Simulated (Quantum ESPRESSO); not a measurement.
# AlNi3: valence-band photoemission, part 7 of 20

Aim: the valence spectrum of AlNi3 from He I to hard X-rays, and which orbitals make each feature.

Quantum ESPRESSO 7.5; DFT, PBE, plane waves, ultrasoft GBRV pseudopotentials, scalar-relativistic (the session's first sound run).

So far. Step 4 (Projected DOS and spectra): At the Fermi level the DOS is 3.47 states/eV a cell, and on the broadened curves Ni 3d holds 87 % of the total there. Step 5 (The base run: bands): Of the bands kept, 8 cross the Fermi level on this path, both spins counted.

### 8. Projected DOS and spectra

Level of this step: DFT, LDA, plane waves, ultrasoft GBRV pseudopotentials, scalar-relativistic (Quantum ESPRESSO).

projwfc.x splits the states by atom and shell, which the spectra need, since each shell has its own cross section.

projwfc.in reads:

```
&projwfc
  prefix = 'pes'
  outdir = './tmp'
  filpdos = 'pes'
  ngauss = 0
  degauss = 0.00735
  DeltaE = 0.05
  Emin = -14.19
  Emax = 27.81
/
```

The run is started by

```bash
OMP_NUM_THREADS=1 mpirun -n 4 projwfc.x -nk 4 -in projwfc.in > projwfc.out
```

What it wrote:

```text
[banner, memory and clock lines left out]
Program PROJWFC v.7.5 starts

          URL

     ./tmp/pes.save/

     IMPORTANT: XC functional enforced from input :
     Exchange-correlation= PZ
                           (   1   1   0   0   0   0   0)
     Any further DFT definition will be discarded
     Please, verify this is what you really want

     G-vector sticks info

     Check: negative core charge=   -0.000024

     Gaussian broadening (read from input): ngauss,degauss=   0    0.007350

     Calling projwave ....

  Problem Sizes
  natomwfc =           43
  nbnd     =           42
  nkstot   =          330
  npwx     =         1328
  nkb      =           63

     Atomic states used for projection
     (read from pseudopotential files):

     state #   1: atom   1 (Ni ), wfc  1 (l=0 m= 1)
     state #   2: atom   1 (Ni ), wfc  2 (l=1 m= 1)
     state #   3: atom   1 (Ni ), wfc  2 (l=1 m= 2)
     state #   4: atom   1 (Ni ), wfc  2 (l=1 m= 3)
     state #   5: atom   1 (Ni ), wfc  3 (l=2 m= 1)
     state #   6: atom   1 (Ni ), wfc  3 (l=2 m= 2)
     state #   7: atom   1 (Ni ), wfc  3 (l=2 m= 3)
     state #   8: atom   1 (Ni ), wfc  3 (l=2 m= 4)
     state #   9: atom   1 (Ni ), wfc  3 (l=2 m= 5)
     state #  10: atom   1 (Ni ), wfc  4 (l=0 m= 1)
     state #  11: atom   1 (Ni ), wfc  5 (l=1 m= 1)
     state #  12: atom   1 (Ni ), wfc  5 (l=1 m= 2)
     state #  13: atom   1 (Ni ), wfc  5 (l=1 m= 3)
     state #  14: atom   2 (Ni ), wfc  1 (l=0 m= 1)
     state #  15: atom   2 (Ni ), wfc  2 (l=1 m= 1)
     state #  16: atom   2 (Ni ), wfc  2 (l=1 m= 2)
[...]
state #  32: atom   3 (Ni ), wfc  3 (l=2 m= 2)
     state #  33: atom   3 (Ni ), wfc  3 (l=2 m= 3)
     state #  34: atom   3 (Ni ), wfc  3 (l=2 m= 4)
     state #  35: atom   3 (Ni ), wfc  3 (l=2 m= 5)
     state #  36: atom   3 (Ni ), wfc  4 (l=0 m= 1)
     state #  37: atom   3 (Ni ), wfc  5 (l=1 m= 1)
     state #  38: atom   3 (Ni ), wfc  5 (l=1 m= 2)
     state #  39: atom   3 (Ni ), wfc  5 (l=1 m= 3)
     state #  40: atom   4 (Al ), wfc  1 (l=0 m= 1)
     state #  41: atom   4 (Al ), wfc  2 (l=1 m= 1)
     state #  42: atom   4 (Al ), wfc  2 (l=1 m= 2)
     state #  43: atom   4 (Al ), wfc  2 (l=1 m= 3)

 k =   0.0000000000  0.0000000000  0.0000000000
==== e(   1) =   -86.50873 eV ====
     psi = 0.323*[#   1]+0.323*[#  14]+0.323*[#  27]+0.024*[#  40]+0.002*[#  10]
          +0.002*[#  23]+0.002*[#  36]
    |psi|^2 = 1.000
==== e(   2) =   -86.47368 eV ====
     psi = 0.331*[#   1]+0.331*[#  14]+0.331*[#  27]+0.002*[#  10]+0.002*[#  23]
          +0.002*[#  36]
    |psi|^2 = 1.000
==== e(   3) =   -86.47368 eV ====
     psi = 0.331*[#   1]+0.331*[#  14]+0.331*[#  27]+0.002*[#  10]+0.002*[#  23]
          +0.002*[#  36]
    |psi|^2 = 1.000
==== e(   4) =   -47.39388 eV ====
     psi = 0.112*[#   3]+0.112*[#   4]+0.112*[#  15]+0.112*[#  16]+0.112*[#  28]
          +0.112*[#  30]+0.108*[#   2]+0.108*[#  17]+0.108*[#  29]+0.001*[#  41]
          +0.001*[#  42]+0.001*[#  43]
    |psi|^2 = 1.000
==== e(   5) =   -47.39388 eV ====
     psi = 0.112*[#   3]+0.112*[#   4]+0.112*[#  15]+0.112*[#  16]+0.112*[#  28]
          +0.112*[#  30]+0.108*[#   2]+0.108*[#  17]+0.108*[#  29]+0.001*[#  41]
          +0.001*[#  42]+0.001*[#  43]
    |psi|^2 = 1.000
==== e(   6) =   -47.39388 eV ====
     psi = 0.112*[#   3]+0.112*[#   4]+0.112*[#  15]+0.112*[#  16]+0.112*[#  28]
          +0.112*[#  30]+0.108*[#   2]+0.108*[#  17]+0.108*[#  29]+0.001*[#  41]
          +0.001*[#  42]+0.001*[#  43]
    |psi|^2 = 1.000
==== e(   7) =   -47.31933 eV ====
     psi = 0.166*[#   3]+0.166*[#   4]+0.166*[#  15]+0.166*[#  16]+0.166*[#  28]
          +0.166*[#  30]
    |psi|^2 = 1.000
==== e(   8) =   -47.31933 eV ====
     psi = 0.166*[#   3]+0.166*[#   4]+0.166*[#  15]+0.166*[#  16]+0.166*[#  28]
          +0.166*[#  30]
    |psi|^2 = 1.000
==== e(   9) =   -47.31933 eV ====
     psi = 0.166*[#   3]+0.166*[#   4]+0.166*[#  15]+0.166*[#  16]+0.166*[#  28]
          +0.166*[#  30]
    |psi|^2 = 1.000
==== e(  10) =   -47.23404 eV ====
     psi = 0.224*[#   2]+0.224*[#  17]+0.224*[#  29]+0.054*[#   3]+0.054*[#   4]
          +0.054*[#  15]+0.054*[#  16]+0.054*[#  28]+0.054*[#  30]+0.001*[#  11]
          +0.001*[#  26]+0.001*[#  38]
    |psi|^2 = 1.000
==== e(  11) =   -47.23404 eV ====
     psi = 0.224*[#   2]+0.224*[#  17]+0.224*[#  29]+0.054*[#   3]+0.054*[#   4]
          +0.054*[#  15]+0.054*[#  16]+0.054*[#  28]+0.054*[#  30]+0.001*[#  11]
          +0.001*[#  26]+0.001*[#  38]
    |psi|^2 = 1.000
==== e(  12) =   -47.23404 eV ====
     psi = 0.224*[#   2]+0.224*[#  17]+0.224*[#  29]+0.054*[#   3]+0.054*[#   4]
          +0.054*[#  15]+0.054*[#  16]+0.054*[#  28]+0.054*[#  30]+0.001*[#  11]
          +0.001*[#  26]+0.001*[#  38]
    |psi|^2 = 1.000
==== e(  13) =     5.60316 eV ====
     psi = 0.396*[#  40]+0.191*[#  10]+0.191*[#  23]+0.191*[#  36]+0.008*[#   1]
          +0.008*[#  14]+0.008*[#  27]+0.002*[#   5]+0.001*[#  21]+0.001*[#  34]

    |psi|^2 = 0.998
==== e(  14) =    11.30809 eV ====
     psi = 0.280*[#   5]+0.210*[#  21]+0.210*[#  34]+0.070*[#  18]+0.070*[#  31]
          +0.058*[#  40]+0.029*[#  10]+0.029*[#  23]+0.029*[#  36]
    |psi|^2 = 0.985
==== e(  15) =    12.04215 eV ====
     psi = 0.255*[#   8]+0.197*[#  18]+0.197*[#  31]+0.079*[#  21]+0.079*[#  34]
          +0.046*[#  10]+0.046*[#  23]+0.046*[#  36]+0.020*[#   5]
    |psi|^2 = 0.964
==== e(  16) =    12.04215 eV ====
     psi = 0.255*[#   8]+0.197*[#  18]+0.197*[#  31]+0.079*[#  21]+0.079*[#  34]
          +0.046*[#  10]+0.046*[#  23]+0.046*[#  36]+0.020*[#   5]
    |psi|^2 = 0.964
[...]
+0.132*[#  35]+0.062*[#   9]+0.062*[#  19]+0.062*[#  33]
[...]
+0.132*[#  35]+0.062*[#   9]+0.062*[#  19]+0.062*[#  33]
[...]
+0.132*[#  35]+0.062*[#   9]+0.062*[#  19]+0.062*[#  33]
[...]
+0.033*[#  20]+0.033*[#  22]+0.033*[#  32]+0.033*[#  35]
[...]
+0.033*[#  20]+0.033*[#  22]+0.033*[#  32]+0.033*[#  35]
[...]
+0.033*[#  20]+0.033*[#  22]+0.033*[#  32]+0.033*[#  35]
[...]
+0.029*[#   8]
[...]
+0.029*[#   8]
[...]
+0.167*[#  35]
[...]
+0.167*[#  35]
[...]
+0.167*[#  35]
[...]
+0.086*[#  24]+0.086*[#  25]+0.086*[#  37]+0.086*[#  39]+0.057*[#  11]
          +0.057*[#  26]+0.057*[#  38]
[...]
+0.086*[#  24]+0.086*[#  25]+0.086*[#  37]+0.086*[#  39]+0.057*[#  11]
          +0.057*[#  26]+0.057*[#  38]
[...]
+0.001*[#  14]+0.001*[#  27]
[...]
+0.038*[#  21]+0.038*[#  34]+0.013*[#  18]+0.013*[#  31]+0.002*[#   1]
          +0.002*[#  14]+0.002*[#  27]
[...]
+0.155*[#  43]+0.002*[#  12]+0.002*[#  13]+0.002*[#  24]+0.002*[#  25]
          +0.002*[#  37]+0.002*[#  39]
[...]
+0.155*[#  43]+0.002*[#  12]+0.002*[#  13]+0.002*[#  24]+0.002*[#  25]
          +0.002*[#  37]+0.002*[#  39]
[...]
+0.155*[#  43]+0.002*[#  12]+0.002*[#  13]+0.002*[#  24]+0.002*[#  25]
          +0.002*[#  37]+0.002*[#  39]
[...]
+0.164*[#  39]
[...]
+0.164*[#  39]
[...]
+0.164*[#  39]
[...]
+0.002*[#  20]+0.002*[#  22]+0.002*[#  32]+0.002*[#  35]
[...]
+0.002*[#  20]+0.002*[#  22]+0.002*[#  32]+0.002*[#  35]
[...]
k =   0.0000000000  0.0000000000  0.0625000000
[...]
+0.002*[#  36]
[...]
+0.002*[#  36]
[...]
+0.112*[#  30]+0.107*[#   2]+0.107*[#  17]+0.107*[#  29]
[...]
+0.166*[#  30]
[...]
+0.053*[#  15]+0.053*[#  16]+0.053*[#  28]+0.053*[#  30]
[...]
+0.001*[#  25]+0.001*[#  37]+0.001*[#  39]
[...]
+0.130*[#  35]+0.063*[#   9]+0.063*[#  19]+0.063*[#  33]
[...]
+0.130*[#  35]+0.063*[#   9]+0.063*[#  19]+0.063*[#  33]
[...]
+0.132*[#  35]+0.061*[#   9]+0.061*[#  19]+0.061*[#  33]
[...]
+0.001*[#   1]+0.001*[#  14]+0.001*[#  27]
[...]
k =   0.0000000000  0.0000000000  0.1250000000
[...]
+0.005*[#  25]+0.005*[#  37]+0.005*[#  39]
[...]
+0.002*[#  25]+0.002*[#  37]+0.002*[#  39]
[...]
+0.002*[#  25]+0.002*[#  37]+0.002*[#  39]
[...]
+0.001*[#  10]+0.001*[#  23]+0.001*[#  36]
[...]
+0.001*[#   1]+0.001*[#  14]+0.001*[#  27]
[...]
k =   0.0000000000  0.0000000000  0.1875000000
[...]
+0.007*[#  25]+0.007*[#  37]+0.007*[#  39]
[...]
+0.001*[#  22]+0.001*[#  32]+0.001*[#  35]
[...]
+0.001*[#  22]+0.001*[#  32]+0.001*[#  35]
[...]
k =   0.0000000000  0.0000000000  0.2500000000
[...]
+0.001*[#  22]+0.001*[#  32]+0.001*[#  35]
[...]
+0.001*[#  22]+0.001*[#  32]+0.001*[#  35]
[...]
psi = 0.007*[#   9]+0.007*[#  19]+0.007*[#  33]
[...]
k =   0.0000000000  0.0000000000  0.3125000000
[...]
+0.005*[#  25]+0.005*[#  37]+0.005*[#  39]
[...]
+0.005*[#  25]+0.005*[#  37]+0.005*[#  39]
[...]
+0.002*[#  14]+0.002*[#  27]+0.001*[#   5]
[...]
+0.002*[#  22]+0.002*[#  32]+0.002*[#  35]
[...]
psi = 0.007*[#   9]+0.007*[#  19]+0.007*[#  33]
[...]
k =   0.0000000000  0.0000000000  0.3750000000
[...]
psi = 0.007*[#   9]+0.007*[#  19]+0.007*[#  33]
[...]
k =   0.0000000000  0.0000000000  0.4375000000
[...]
psi = 0.007*[#   9]+0.007*[#  19]+0.007*[#  33]
[...]
+0.002*[#  22]+0.002*[#  32]+0.002*[#  35]
[...]
k =   0.0000000000  0.0000000000 -0.5000000000
[...]
|
[... cut ...]
*[#  19]+0.046*[#  33]+0.046*[#  21]+0.046*[#  34]+0.043*[#  12]
[...]
+0.006*[#  41]+0.006*[#  42]+0.006*[#  43]
[...]
+0.006*[#  10]+0.006*[#  23]+0.006*[#  36]
[...]
+0.005*[#  31]+0.002*[#  21]+0.002*[#  34]
[...]
+0.014*[#   9]+0.014*[#  19]+0.014*[#  33]
[...]
+0.004*[#  34]+0.001*[#  18]+0.001*[#  31]
[...]
+0.004*[#  34]+0.001*[#  18]+0.001*[#  31]
[...]
+0.003*[#   5]+0.002*[#  21]+0.002*[#  34]
[...]
+0.001*[#  34]
[...]
k =   0.3750000000  0.4375000000  0.4375000000
[...]
+0.001*[#  43]
[...]
psi = 0.331*[#   1]+0.331*[#  14]+0.331*[#  27]
[...]
+0.002*[#  42]+0.002*[#  43]
[...]
+0.002*[#  42]+0.002*[#  43]
[...]
+0.003*[#  26]+0.003*[#  38]
[...]
+0.165*[#  30]
[...]
+0.001*[#  37]+0.001*[#  39]
[...]
+0.002*[#  38]
[...]
+0.002*[#  38]
[...]
+0.002*[#  43]
[...]
+0.001*[#  19]+0.001*[#  33]
[...]
+0.001*[#  26]+0.001*[#  38]
[...]
+0.016*[#  22]+0.016*[#  32]+0.016*[#  35]+0.014*[#   8]
[...]
+0.007*[#  41]+0.007*[#  42]+0.007*[#  43]+0.004*[#   5]
[...]
+0.006*[#   5]+0.005*[#   9]+0.005*[#  19]+0.005*[#  33]
[...]
+0.052*[#  34]
[...]
+0.002*[#  33]+0.001*[#   2]+0.001*[#  17]+0.001*[#  29]
[...]
+0.002*[#  39]+0.001*[#  41]+0.001*[#  42]+0.001*[#  43]
    |psi|^2 = 0.992
==== e(  25) =    14.77444 eV ====
     psi = 0.213*[#   5]+0.161*[#  21]+0.161*[#  34]+0.098*[#   9]+0.098*[#  19]
[...]
+0.001*[#  42]+0.001*[#  43]
    |psi|^2 = 0.992
==== e(  26) =    15.01277 eV ====
     psi = 0.217*[#   9]+0.217*[#  19]+0.217*[#  33]+0.063*[#   5]+0.049*[#  21]
[...]
+0.006*[#   8]+0.004*[#  41]+0.004*[#  42]+0.004*[#  43]
    |psi|^2 = 0.994
==== e(  27) =    15.05966 eV ====
     psi = 0.242*[#   9]+0.242*[#  19]+0.242*[#  33]+0.027*[#   5]+0.021*[#  21]
[...]
+0.002*[#  26]+0.002*[#  38]
    |psi|^2 = 0.993
==== e(  28) =    15.57393 eV ====
     psi = 0.155*[#  11]+0.155*[#  26]+0.155*[#  38]+0.080*[#   5]+0.063*[#  21]
[...]
+0.003*[#  40]+0.002*[#   2]+0.002*[#  17]+0.002*[#  29]
    |psi|^2 = 0.994
==== e(  29) =    15.85678 eV ====
     psi = 0.124*[#   8]+0.104*[#   6]+0.104*[#   7]+0.104*[#  20]+0.104*[#  22]
[...]
+0.031*[#  34]
    |psi|^2 = 1.000
==== e(  30) =    16.15337 eV ====
     psi = 0.113*[#   8]+0.087*[#  18]+0.087*[#  31]+0.080*[#   6]+0.080*[#   7]
          +0.080*[#  20]+0.080*[#  22]+0.080*[#  32]+0.080*[#  35]+0.035*[#  21]
          +0.035*[#  34]+0.017*[#  41]+0.017*[#  42]+0.017*[#  43]+0.015*[#  12]
          +0.015*[#  13]+0.015*[#  24]+0.015*[#  25]+0.015*[#  37]+0.015*[#  39]
          +0.009*[#   5]+0.003*[#   9]+0.003*[#  19]+0.003*[#  33]
    |psi|^2 = 0.999
==== e(  31) =    16.22500 eV ====
     psi = 0.105*[#   8]+0.081*[#  18]+0.081*[#  31]+0.070*[#   6]+0.070*[#   7]
          +0.070*[#  20]+0.070*[#  22]+0.070*[#  32]+0.070*[#  35]+0.033*[#  21]
          +0.033*[#  34]+0.020*[#  41]+0.020*[#  42]+0.020*[#  43]+0.019*[#  12]
          +0.019*[#  13]+0.019*[#  24]+0.019*[#  25]+0.019*[#  37]+0.019*[#  39]
          +0.013*[#  11]+0.013*[#  26]+0.013*[#  38]+0.009*[#   5]+0.006*[#   9]
          +0.006*[#  19]+0.006*[#  33]+0.001*[#  10]+0.001*[#  23]+0.001*[#  36]

    |psi|^2 = 0.999
==== e(  32) =    19.81731 eV ====
     psi = 0.431*[#  40]+0.096*[#   9]+0.096*[#  19]+0.096*[#  33]+0.039*[#  10]
          +0.039*[#  23]+0.039*[#  36]+0.0
```

Run time: 3.5 s. Hardware: 4 MPI ranks of Arm Neoverse V2, shared host; 16 s of CPU time.

Numbers from this step:

```
share of occupied states in no projected shell : 0.006 of the occupied states in the window
DOS at the Fermi level                         : 4.416 states/eV/cell
```

The DOS has structure finer than the step of the table below, so its rows give means over 1 eV, whole bins alone (the curve runs from -11.9 to 12.0 eV). Peaks (eV: height): total -3.2: 9.23, -2.1: 8.69, -1.0: 13.5; Ni 3d -3.2: 7.26, -2.1: 7.79, -1.0: 12.9; Ni 4p -3.3: 1.12, -2.6: 0.849, 7.9: 0.759, 10.5: 0.693; Al 3p -4.8: 0.339, -3.2: 0.590, 10.5: 0.386, 10.9: 0.353; Ni 4s 4.7: 0.397, 7.9: 0.458, 10.5: 0.369, 11.0: 0.368.

DOS against E, zero at the Fermi level; means over each step; values in states/eV/cell:

```
E (eV)  total    Ni 3d   Ni 4p   Al 3p   Ni 4s    Al 3s
   -11      0        0       0       0       0        0
   -10  0.115   7.5e-4  0.0122  0.0117  0.0545   0.0356
    -9  0.333  0.00389  0.0751  0.0579   0.118   0.0774
    -8  0.518   0.0144   0.171  0.0885   0.137    0.106
    -7  0.636   0.0455   0.241  0.0947   0.124    0.129
    -6  0.885    0.165   0.260   0.159   0.153    0.146
    -5   1.34    0.404   0.327   0.277   0.263   0.0637
    -4   2.54     1.54   0.357   0.255   0.303   0.0626
    -3   7.21     5.81   0.803   0.355   0.170  0.00435
    -2   6.57     5.79   0.563   0.134  0.0366  0.00334
    -1   9.89     9.34   0.353  0.0503  0.0851  0.00549
     0   4.02     3.54   0.364  0.0442  0.0398   0.0222
     1   1.36    0.849   0.303   0.149  0.0499  0.00702
     2   1.27    0.574   0.437   0.173  0.0618   0.0140
     3  0.775    0.250   0.349   0.124  0.0344  0.00989
     4  0.870    0.244   0.270   0.113   0.131   0.0983
     5   1.34    0.303   0.429   0.159   0.308    0.112
     6   1.08    0.184   0.474   0.129   0.187   0.0693
     7   1.26    0.173   0.548   0.112   0.250   0.0877
     8   1.55    0.148   0.563   0.146   0.335    0.215
     9   1.31    0.106   0.488   0.203   0.258    0.121
    10   1.50    0.104   0.533   0.314   0.291   0.0750
    11   1.53   0.0773   0.546   0.310   0.305   0.0554
```

Maxima picked by a test of local sharpness, so broad peaks and shoulders can be missing; peaks within 0.45 eV of a curve's cut are left out. Valence peaks, by row:

```
photon energy (eV)  binding energy (eV)  height (% of the maximum within 13 eV)  main shell  its share (%)
              21.2                2.101                                    65.1       Ni 3d           93.9
              21.2               0.9514                                     100       Ni 3d          97.43
                60                2.101                                   62.91       Ni 3d          99.55
                60               0.9514                                     100       Ni 3d          99.82
              1487                2.101                                   63.41       Ni 3d          97.43
              1487               0.9514                                     100       Ni 3d          98.46
              5415                3.051                                   70.65       Ni 3d          68.71
              5415               0.9514                                     100       Ni 3d          87.93
```

Spectra as before, but with a recipe of its own (widths, and in some runs the light), which changes peak heights and what is resolved: Gaussian 0.6 eV, Lorentzian 0.05 eV plus 0.05 times the binding energy, linear light, analyser at 10°, Fermi edge at 77 K; some photon energies differ too.

The two runs compared:

```
                               quantity  this run  base run  difference
DOS at the Fermi level (states/eV/cell)    4.4161    3.4717       0.944
```

[end of part 7 of 20]

[Logs are printed without paths, hosts, clocks, repeated set-up lines and the standing remarks that a program may print on its own settings, such as how far it seeks lower states.]

[Hosts, paths, dates, database ids (printed as entryN), source tags and the programs' standing remarks are cut or masked in the printed files.]

[Maps of the electrostatic potential energy from the unnamed code leave out the sawtooth potential of an applied field or a dipole correction, so their vacuum need not be flat; work functions include it.]

[Peak lists hold at most the 14 tallest peaks of each spectrum; further lines can be left out.]
